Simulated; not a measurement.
**B on Ru(0001): change of the work function**

How does B on the fcc site change the work function of Ru(0001) as the layer fills?

Program: an electronic-structure code. Level of theory: plane-wave DFT, PBE, built-in PAW. Results are calculated unless marked as measured.

Most raw output is cut from this account.

## (1) Starting point

The cell holds 4 atoms: 4 Ru. Its edges and angles: a = 2.700 Å, b = 2.700 Å, c = 24.415 Å, α = 90.0°, β = 90.0°, γ = 60.0°. Vacuum lies along c.

## (2) The clean slab

The bare slab comes first, as the zero from which every change is counted. The two lowest layers are held at bulk places and the upper ones relax. The dipole correction removes the false field that a one-sided slab makes across the periodic vacuum, so each face gets a flat vacuum level of its own.

input.yaml

```yaml
crystal:
  lattice:
    - [2.7, 0.0, 0.0]
    - [1.35, 2.3382685902, 0.0]
    - [0.0, 0.0, 24.4152]
  atoms:
    - { symbol: Ru, position: [0.6666666667, 0.6666666667, 0.3686228251] }
    - { symbol: Ru, position: [0.0, 0.0, 0.4562076084] }
    - { symbol: Ru, position: [0.6666666667, 0.6666666667, 0.5437923916] }
    - { symbol: Ru, position: [0.0, 0.0, 0.6313771749] }
kpoints:
  mp_grid: { grid: [13, 13, 1] }
hamiltonian:
  xc: pbe
scf:
  occupations: { method: fermi_dirac, width: 0.1 }
  convergence: { dr2_threshold: 1.0e-08 }
efield:
  axis: 3
  dipole_correction: true
  ramp_position: 0.97
  ramp_width: 0.06
relax:
  f_tol: 0.02
  max_steps: 60
  constraints: [{ sites: [0, 1] }]
output:
  write_potential: true
  write_density: true
  volumetric_format: npy
```

Command:

```sh
$ dft run input.yaml --threads 4 --pin off --max-ram 12288MiB --backend cpu --events-out ev --progress --plain --runs-dir out
```

It took 9 s on 4 threads of Arm Neoverse V2, shared host; peak memory 0.45 GiB; 33 s of CPU time.

Step by step:

```csv
step,energy less that of the first step (eV),largest force component (eV/Å)
1,0.0000,0.5687
2,-0.0124,0.2629
3,-0.0158,0.0160
```

The run keeps the 6 symmetry operations that it works with, so distortions that break them were not tested.

The atoms that moved most (Å):

```csv
atom,dx,dy,dz,length
Ru4,0.000,0.000,-0.038,0.038
Ru3,0.000,0.000,0.021,0.021
```

This step gave:

```
energy at zero smearing        : -23512.6519 eV
work function, upper face      : 5.030 eV
work function, lower face      : 5.061 eV
dipole along the normal        : 0.001092 e·Å
step between the vacuum levels : -0.03130 eV
```

Running mean over 2.138 Å of the planar mean; the ramp of the sawtooth is left out. Electron's electrostatic potential energy less the Fermi level against z:

z (Å), electron's electrostatic potential energy less the Fermi level (eV) and a bar from the least value:
```
      3.0        5.1 ##############################
      3.5        5.1 ##############################
      4.0        5.1 ##############################
      4.5        5.1 ##############################
      5.0        5.1 ##############################
      5.5        5.0 ##############################
      6.0        5.0 ##############################
      6.5        4.7 ##############################
      7.0        3.9 ############################
      7.5        0.7 ########################
      8.0       -6.3 #############
      8.5      -12.4 #####
      9.0      -14.3 ##
      9.5      -14.5 #
     10.0      -14.7 #
     10.5      -14.7 #
     11.0      -14.8 #
     11.5      -14.8 #
     12.0      -14.6 #
     12.5      -14.6 #
     13.0      -14.9 #
     13.5      -15.0 #
     14.0      -15.5 
     14.5      -15.5 
     15.0      -14.9 #
     15.5      -14.2 ##
     16.0      -11.4 ######
     16.5       -4.4 ################
     17.0        1.9 #########################
     17.5        4.2 #############################
     18.0        4.8 ##############################
     18.5        5.0 ##############################
     19.0        5.0 ##############################
     19.5        5.0 ##############################
     20.0        5.0 ##############################
     20.5        5.0 ##############################
     21.0        5.0 ##############################
```

The relaxation took 3 steps and lowered the energy by 0.016 eV; the largest force on the free atoms ends at 0.016 eV/Å.

The work function of the upper face is 5.03 eV.

## (3) The covered slab, k-mesh 7×7×1, coverage 0.25 ML

System of this step: B/Ru(0001). The cell holds 17 atoms: 16 Ru and 1 B. Cell: a = 5.400 Å, b = 5.400 Å, c = 26.068 Å, α = 90.0°, β = 90.0°, γ = 60.0°. Vacuum lies along c.

The clean slab as it ended is repeated in the plane and the adsorbate is set on one face; the cell's size fixes the coverage, and the k-mesh shrinks with it to keep the sampling density about even. Adsorbate and upper layers relax, since the dipole depends on the height.

input.yaml

```yaml
crystal:
  lattice:
    - [5.4, 0.0, 0.0]
    - [2.7, 4.6765371804, 0.0]
    - [0.0, 0.0, 26.0683524511]
  atoms:
    - { symbol: Ru, position: [0.3333333333, 0.3333333333, 0.3452462144] }
    - { symbol: Ru, position: [0.0, 0.0, 0.427276715] }
    - { symbol: Ru, position: [0.3333333333, 0.3333333333, 0.510106195] }
    - { symbol: Ru, position: [0.0, 0.0, 0.5898799714] }
    - { symbol: Ru, position: [0.3333333333, 0.8333333333, 0.3452462144] }
    - { symbol: Ru, position: [0.0, 0.5, 0.427276715] }
    - { symbol: Ru, position: [0.3333333333, 0.8333333333, 0.510106195] }
    - { symbol: Ru, position: [0.0, 0.5, 0.5898799714] }
    - { symbol: Ru, position: [0.8333333333, 0.3333333333, 0.3452462144] }
    - { symbol: Ru, position: [0.5, 0.0, 0.427276715] }
    - { symbol: Ru, position: [0.8333333333, 0.3333333333, 0.510106195] }
    - { symbol: Ru, position: [0.5, 0.0, 0.5898799714] }
    - { symbol: Ru, position: [0.8333333333, 0.8333333333, 0.3452462144] }
    - { symbol: Ru, position: [0.5, 0.5, 0.427276715] }
    - { symbol: Ru, position: [0.8333333333, 0.8333333333, 0.510106195] }
    - { symbol: Ru, position: [0.5, 0.5, 0.5898799714] }
    - { symbol: B, position: [0.1666666667, 0.1666666667, 0.6547537856] }
kpoints:
  mp_grid: { grid: [7, 7, 1] }
hamiltonian:
  xc: pbe
scf:
  occupations: { method: fermi_dirac, width: 0.1 }
  convergence: { dr2_threshold: 1.0e-08 }
efield:
  axis: 3
  dipole_correction: true
  ramp_position: 0.97
  ramp_width: 0.06
relax:
  f_tol: 0.02
  max_steps: 60
  constraints: [{ sites: [0, 1, 4, 5, 8, 9, 12, 13] }]
output:
  bader: true
  dos: { projected: true, e_range: [-8, 4] }
  write_potential: true
  write_density: true
  volumetric_format: npy
  elf: true
```

Run time: 2.5 min. Hardware: 4 threads; peak memory 2.5 GiB; 9.3 min of CPU time.

Relaxation path:

```csv
step,energy less that of the first step (eV),largest force component (eV/Å)
1,0.0000,3.3656
2,-0.7114,1.8469
3,-0.9110,0.3483
4,-0.9197,0.0558
5,-0.9200,0.0085
```

The run keeps the 6 symmetry operations that it works with, so distortions that break them were not tested.

The atoms that moved most (Å):

```csv
atom,dx,dy,dz,length
B17,0.000,0.000,-0.390,0.390
Ru15,0.000,0.000,-0.081,0.081
Ru12,0.042,-0.024,0.062,0.079
Ru8,0.000,0.049,0.062,0.079
Ru4,-0.042,-0.024,0.062,0.079
Ru16,0.000,0.000,0.009,0.009
Ru11,0.000,0.000,0.007,0.007
Ru3,0.000,0.000,0.007,0.007
```

Final coordinates:

```xyz
17
Lattice="5.4000 0.0000 0.0000 2.7000 4.6765 0.0000 0.0000 0.0000 26.0684" Properties=species:S:1:pos:R:3
Ru    2.7000    1.5588    9.0000
Ru    0.0000    0.0000   11.1384
Ru    2.6996    1.5586   13.3044
Ru   -0.0422   -0.0244   15.4390
Ru    4.0500    3.8971    9.0000
Ru    1.3500    2.3383   11.1384
Ru    4.0500    3.8976   13.3044
Ru    1.3500    2.3870   15.4390
Ru    5.4000    1.5588    9.0000
Ru    2.7000    0.0000   11.1384
Ru    5.4004    1.5586   13.3044
Ru    2.7422   -0.0244   15.4390
Ru    6.7500    3.8971    9.0000
Ru    4.0500    2.3383   11.1384
Ru    6.7500    3.8971   13.2171
Ru    4.0500    2.3383   15.3863
B     1.3500    0.7794   16.6779
```

Numbers from this step:

| Property | Result |
| --- | --- |
| energy at zero smearing | -94206.0829 eV |
| work function, upper face | 5.320 eV |
| work function, lower face | 5.053 eV |
| dipole along the normal | -0.03735 e·Å |
| step between the vacuum levels | 0.2677 eV |

Running mean over 2.138 Å of the planar mean; the ramp of the sawtooth is left out. Electron's electrostatic potential energy less the Fermi level against z:

```csv
z (Å),electron's electrostatic potential energy less the Fermi level (eV)
4,5.05
5,5.05
6,4.96
7,3.92
8,-6.28
9,-14.3
10,-14.7
11,-14.8
12,-14.8
13,-14.8
14,-14.7
15,-14.7
16,-12.9
17,0.117
18,4.53
19,5.27
20,5.32
21,5.32
22,5.32
23,5.32
```

The density of states has structure finer than the step of the table below, so its rows give means over 0.25 eV, whole bins alone (the curve runs from -8 to 1.98 eV). Peaks (eV: height): -3.790: 54.0, -3.610: 53.6, -2.680: 40.3, -2.260: 54.0, -2.170: 38.5, -0.660: 38.9, -0.510: 37.8.

The density of states by energy, zero at the Fermi level; means over each step:

```csv
energy (eV),density of states (states/eV a cell)
-7.75,1.63
-7.50,3.10
-7.25,2.19
-7.00,0.943
-6.75,1.07
-6.50,1.19
-6.25,1.86
-6.00,7.78
-5.75,17.3
-5.50,18.0
-5.25,23.9
-5.00,19.3
-4.75,15.8
-4.50,22.5
-4.25,23.1
-4.00,22.3
-3.75,22.2
-3.50,18.8
-3.25,20.0
-3.00,20.6
-2.75,29.2
-2.50,22.4
-2.25,28.4
-2.00,29.6
-1.75,25.9
-1.50,24.6
-1.25,23.0
-1.00,15.0
-0.75,17.9
-0.50,19.8
-0.25,17.7
0.00,17.9
0.25,18.0
0.50,19.6
0.75,22.1
1.00,25.1
1.25,26.9
1.50,24.3
1.75,12.4
```

Projected DOS per atom over height of the atomic layer and energy from the Fermi level. Layers: Ru4 Ru4 Ru4 Ru4 B from below.

Ten even steps from '0' (0.00 states/eV) to '9' (2.19 states/eV), each cell a mean:
```
33322
69842
76662
64451
63451
74462
53341
85672
96671
86672
66782
45452
44542
57661
55551
47640
28830
04410
00000
00000
00014
00012
```
Columns: height of the atomic layer (Å) from 9 to 16.7 (not evenly spaced); rows upwards: energy from the Fermi level (eV) from -7.96 to 1.95.

ELF in the ca plane at fractional y = 0.000, with atoms of Ru within 0.2 Å of it. It is the smooth field of the valence electrons, not physical close to the nuclei.

Ten even steps from '0' (0.00) to '9' (0.78), each cell a mean:
```
44333347778433333348668322210000000000000000
33333334675333333335775211100000000000000000
23553333333333543233343322100000000000000000
23554333333324553233343332100000000000000000
23443333453333432323554221100000000000000000
33333336776333333337777311110000000000000000
44433347558433334347558423321000000000000000
44333337768433333347777456653100000000000000
33333334675333333334664589874200000000000000
23553333333333453233335899975210000000000000
23554333333323553233336899985210000000000000
23443333443333443333444799975210000000000000
33333336887333333346876468863100000000000000
44444347548434334347558434532100000000000000
```
Columns run along c (16.0 Å, from fractional 0.31 to 0.92 of the cell), rows up along a (5.4 Å). Atoms in or near the plane, at fractional coordinates: Ru at (0.43, 0.00), Ru at (0.59, 0.99), Ru at (0.43, 0.50), Ru at (0.59, 0.51).

Electrostatic potential energy in the ca plane at fractional y = 0.000, with atoms of Ru within 0.2 Å of it. With pseudopotentials it is smooth inside the atoms' cores, unlike the true potential.

Values in eV, 8 rows by 16 columns, each cell a mean:
```
  5   2 -22 -61  -2   1  -5 -67 -17   9  10  10  10  10  10  10
 -5 -13   2  -4  -1 -17   2  -6   4   9  10  10  10  10  10  10
 -2  -8  -2 -15   0 -11   1 -19   0   9  10  10  10  10  10  10
  6   4 -30 -74  -3   3  -7 -79 -23   9  10  10  10  10  10  10
  5   2 -22 -61  -1   1  -3 -60 -14   8  10  10  10  10  10  10
 -5 -13   2  -3   1 -18   2  -2   0   5   9  10  10  10  10  10
 -2  -8  -2 -15   1 -12   1 -13  -2   6   9  10  10  10  10  10
  6   4 -30 -74  -3   3  -6 -75 -21   8  10  10  10  10  10  10
```
Columns run along c (16.0 Å, from fractional 0.31 to 0.92 of the cell; values clipped at the 3rd and 97th percentile), rows up along a (5.4 Å). Atoms in or near the plane, at fractional coordinates: Ru at (0.43, 0.00), Ru at (0.59, 0.99), Ru at (0.43, 0.50), Ru at (0.59, 0.51).

Valence density in the ca plane at fractional y = 0.000, with atoms of Ru within 0.2 Å of it. It is the smooth field of the valence electrons, not physical close to the nuclei.

Ten steps, logarithmic in the rise over the least value, from '0' (0.00 × 1e0 e/Å³) to '9' (9.51 × 1e0 e/Å³), each cell a mean:
```
12333358998533333358998521000000000000000000
23443335776433443346776310000000000000000000
24564333443334654333443210000000000000000000
24665333333335664333333210000000000000000000
23554334664334553335664210000000000000000000
22333347897433333357997421000000000000000000
12333358998533333358998521000000000000000000
12333358998533333358997531100000000000000000
23443336776433443345775432100000000000000000
24554333443334554333444332100000000000000000
24665333333334664333333333100000000000000000
23554334564334554334554432100000000000000000
22333347897433333347887432100000000000000000
12333358998533333358998521000000000000000000
```
Columns run along c (16.0 Å, from fractional 0.31 to 0.92 of the cell), rows up along a (5.4 Å). Atoms in or near the plane, at fractional coordinates: Ru at (0.43, 0.00), Ru at (0.59, 0.99), Ru at (0.43, 0.50), Ru at (0.59, 0.51).

The relaxation took 5 steps and lowered the energy by 0.92 eV; the largest force on the free atoms ends at 0.0085 eV/Å.

By hand: a sheet of dipoles makes a step −p/(ε₀A) in the electron's potential. With e/ε₀ = 180.95 V·Å, p = -0.03735 e·Å and A = 25.25 Å², that is −180.95 × (-0.03735) / 25.25 = +0.268 eV, and the two vacuum levels of the run differ by +0.268 eV.

The covered face has 5.32 eV, +0.29 eV against the clean one; the bare back face has moved by -0.01 eV, a measure of how thin the slab is.

## (4) The covered slab, k-mesh 7×7×1, coverage 0.5 ML

System of this step: B/Ru(0001). The cell holds 18 atoms: 16 Ru and 2 B. Its edges and angles: a = 5.400 Å, b = 5.400 Å, c = 26.068 Å, α = 90.0°, β = 90.0°, γ = 60.0°. Vacuum lies along c.

Another coverage, to see how the dipoles act on each other as their distance changes.

input.yaml, as its differences from that of step 3:

```diff
@@ -23,2 +23,3 @@
     - { symbol: B, position: [0.1666666667, 0.1666666667, 0.6547537856] }
+    - { symbol: B, position: [0.6666666667, 0.1666666667, 0.6547537856] }
 kpoints:
@@ -45,2 +46 @@
   volumetric_format: npy
-  elf: true
```

Elapsed: 6.5 min, on 4 threads; peak memory 3.1 GiB; 25 min of CPU time.

Relaxation path:

```csv
step,energy less that of the first step (eV),largest force component (eV/Å)
1,0.0000,2.6219
2,-1.3043,1.3510
3,-1.4624,0.8459
4,-1.4484,0.3764
5,-1.5192,0.0622
6,-1.5186,0.0721
7,-1.5198,0.0064
```

Relaxation steps 4, 6 were tried and not accepted.

Forces are held to the 4 operations that the run works with; a distortion that breaks them can't arise in this run.

The atoms that moved most (Å):

```csv
atom,dx,dy,dz,length
B18,0.000,0.034,-0.323,0.324
B17,0.000,0.034,-0.323,0.324
Ru4,0.000,-0.068,0.108,0.127
Ru12,0.000,-0.068,0.108,0.127
Ru16,0.000,0.008,0.079,0.080
Ru8,0.000,0.008,0.079,0.080
Ru7,0.000,-0.003,-0.071,0.071
Ru15,0.000,-0.003,-0.071,0.071
```

The relaxed structure:

```xyz
18
Lattice="5.4000 0.0000 0.0000 2.7000 4.6765 0.0000 0.0000 0.0000 26.0684" Properties=species:S:1:pos:R:3
Ru    2.7000    1.5588    9.0000
Ru    0.0000    0.0000   11.1384
Ru    2.7000    1.5694   13.3075
Ru    0.0000   -0.0676   15.4847
Ru    4.0500    3.8971    9.0000
Ru    1.3500    2.3383   11.1384
Ru    4.0500    3.8942   13.2270
Ru    1.3500    2.3461   15.4567
Ru    5.4000    1.5588    9.0000
Ru    2.7000    0.0000   11.1384
Ru    5.4000    1.5694   13.3075
Ru    2.7000   -0.0676   15.4847
Ru    6.7500    3.8971    9.0000
Ru    4.0500    2.3383   11.1384
Ru    6.7500    3.8942   13.2270
Ru    4.0500    2.3461   15.4567
B     1.3500    0.8131   16.7457
B     4.0500    0.8131   16.7457
```

Numbers from this step:

```
energy at zero smearing        : -94361.2174 eV
work function, upper face      : 5.095 eV
work function, lower face      : 5.037 eV
dipole along the normal        : -0.008097 e·Å
step between the vacuum levels : 0.05802 eV
```

The density of states has structure finer than the step of the table below, so its rows give means over 0.5 eV, whole bins alone (the curve runs from -8 to 1.98 eV). Peaks (eV: height): -4.12: 34.0, -4.00: 36.2, -2.32: 38.6, -2.26: 36.0, -2.20: 38.7, -2.14: 39.8, 1.32: 34.1.

Table of density of states by energy, zero at the Fermi level; means over each step:

```csv
energy (eV),density of states (states/eV a cell)
-7.5,2.64
-7.0,2.25
-6.5,1.17
-6.0,8.74
-5.5,19.1
-5.0,21.8
-4.5,19.6
-4.0,24.4
-3.5,19.3
-3.0,19.8
-2.5,27.0
-2.0,28.6
-1.5,23.8
-1.0,18.3
-0.5,19.6
0.0,17.8
0.5,21.1
1.0,25.6
1.5,20.9
```

Projected DOS per atom over height of the atomic layer and energy from the Fermi level. Layers: Ru4 Ru4 Ru4 Ru4 B2 from below.

Values in states/eV, 22 rows by 5 columns, each cell a mean:
```
0.76 0.73 0.69 0.54 0.60
1.43 2.03 1.77 0.97 0.62
1.59 1.42 1.54 1.14 0.53
1.44 1.14 1.01 0.97 0.42
1.26 0.76 0.90 1.15 0.39
1.60 0.79 1.06 1.29 0.45
1.41 0.85 0.91 0.93 0.38
1.73 1.07 1.20 1.43 0.37
2.18 1.43 1.39 1.34 0.35
2.01 1.62 1.57 1.53 0.47
1.40 1.40 1.63 1.62 0.37
0.96 1.14 1.08 1.32 0.46
1.21 1.06 1.21 1.10 0.41
1.26 1.44 1.47 1.52 0.48
1.05 1.21 0.99 1.31 0.38
1.02 1.71 1.46 1.07 0.34
0.58 1.81 1.63 0.63 0.14
0.19 1.00 0.94 0.33 0.08
0.04 0.15 0.11 0.02 0.02
0.03 0.12 0.08 0.14 0.20
0.01 0.05 0.04 0.51 0.73
0.00 0.00 0.01 0.25 0.50
```
Columns: height of the atomic layer (Å) from 9 to 16.7 (not evenly spaced); rows upwards: energy from the Fermi level (eV) from -7.96 to 1.95.

The relaxation took 7 steps and lowered the energy by 1.5 eV; the largest force on the free atoms ends at 0.0064 eV/Å.

The covered face has 5.10 eV, +0.07 eV against the clean one; the bare back face has moved by -0.02 eV, a measure of how thin the slab is.

## (5) Adsorbate added, k-mesh 13×13×1, coverage 1 ML

System of this step: B/Ru(0001). The cell holds 5 atoms: 4 Ru and 1 B. Cell: a = 2.700 Å, b = 2.700 Å, c = 26.068 Å, α = 90.0°, β = 90.0°, γ = 60.0°. Vacuum lies along c.

input.yaml, the sections that differ from step 4:

```yaml
crystal:
  lattice:
    - [2.7, 0.0, 0.0]
    - [1.35, 2.3382685902, 0.0]
    - [0.0, 0.0, 26.0683524511]
  atoms:
    - { symbol: Ru, position: [0.6666666667, 0.6666666667, 0.3452462144] }
    - { symbol: Ru, position: [0.0, 0.0, 0.427276715] }
    - { symbol: Ru, position: [0.6666666667, 0.6666666667, 0.510106195] }
    - { symbol: Ru, position: [0.0, 0.0, 0.5898799714] }
    - { symbol: B, position: [0.3333333333, 0.3333333333, 0.6547537856] }
kpoints:
  mp_grid: { grid: [13, 13, 1] }
relax:
  f_tol: 0.02
  max_steps: 60
  constraints: [{ sites: [0, 1] }]
output:
  bader: true
  write_potential: true
  write_density: true
  volumetric_format: npy
# hamiltonian, scf, efield: as in step 4
```

The job ended after 28 s (4 threads; peak memory 0.47 GiB; 1.8 min of CPU time).

Step by step:

```csv
step,energy less that of the first step (eV),largest force component (eV/Å)
1,0.0000,2.9730
2,-0.3805,1.5769
3,-0.5828,0.9071
4,-0.6068,0.3697
5,-0.6123,0.0559
6,-0.6125,0.0011
```

The run keeps the 6 symmetry operations that it works with, so distortions that break them were not tested.

The atoms that moved most (Å):

```csv
atom,dx,dy,dz,length
Ru4,0.000,0.000,0.224,0.224
B5,0.000,0.000,-0.191,0.191
Ru3,0.000,0.000,-0.052,0.052
```

The relaxed structure:

```xyz
5
Lattice="2.7000 0.0000 0.0000 1.3500 2.3383 0.0000 0.0000 0.0000 26.0684" Properties=species:S:1:pos:R:3
Ru    2.7000    1.5588    9.0000
Ru    0.0000    0.0000   11.1384
Ru    2.7000    1.5588   13.2456
Ru    0.0000    0.0000   15.6012
B     1.3500    0.7794   16.8769
```

Running mean over 2.138 Å of the planar mean; the ramp of the sawtooth is left out. The electron's electrostatic potential energy less the Fermi level by z:

```csv
z (Å),electron's electrostatic potential energy less the Fermi level (eV)
3.5,5.07
4.0,5.07
4.5,5.07
5.0,5.06
5.5,5.05
6.0,4.98
6.5,4.75
7.0,3.92
7.5,0.707
8.0,-6.32
8.5,-12.4
9.0,-14.3
9.5,-14.6
10.0,-14.7
10.5,-14.8
11.0,-14.9
11.5,-15.1
12.0,-15.3
12.5,-15.2
13.0,-14.8
13.5,-14.3
14.0,-12.6
14.5,-11.8
15.0,-13.5
15.5,-15.8
16.0,-17.5
16.5,-14.2
17.0,-7.43
17.5,-3.01
18.0,0.340
18.5,2.91
19.0,3.73
19.5,3.94
20.0,3.99
20.5,4.01
21.0,4.01
21.5,4.01
22.0,4.01
22.5,4.01
23.0,4.01
```

The relaxation took 6 steps and lowered the energy by 0.61 eV; the largest force on the free atoms ends at 0.0011 eV/Å.

The covered face has 4.01 eV, -1.02 eV against the clean one; the bare back face has moved by +0.01 eV, a measure of how thin the slab is.

## (6) Work function against coverage

This step: plane-wave DFT, PBE, built-in PAW; work function against coverage.

The runs are now put side by side.

This step gave:

| Property | Result |
| --- | --- |
| work function of the clean face | 5.030 eV |
| largest change of the work function | -1.017 eV |

The work function of the covered face by coverage:

```csv
coverage (adsorbates/nm²),work function of the covered face (eV)
0.00,5.03
3.96,5.32
7.92,5.10
15.84,4.01
```

The dipole per adsorbate comes from the change of the cell's dipole. Coverage, by row:

```csv
coverage (1/nm²),coverage (ML),work function (eV),change (eV),"dipole per adsorbate, positive end outwards (debye)",mean height of the added atoms over the highest substrate atom (Å)
3.96,0.25,5.32,0.2908,-0.2,1.239
7.92,0.5,5.095,0.0657,-0.03,1.261
15.84,1,4.012,-1.017,0.172,1.276
```

[end of part 1 of 2]

[Logs are printed without paths, hosts, clocks, repeated set-up lines and the standing remarks that a program may print on its own settings, such as how far it seeks lower states.]

[Hosts, paths, dates, database ids (printed as entryN), source tags and the programs' standing remarks are cut or masked in the printed files.]

[Maps of the electrostatic potential energy from the program leave out the sawtooth potential of an applied field or a dipole correction, so their vacuum need not be flat; planar profiles and work functions include it.]

[The density of states shown here was stored with 400 of the rows of the run's finer table, so its peaks can read low, often by over a quarter, or be missed, and its means over a window can be off by a tenth or more.]
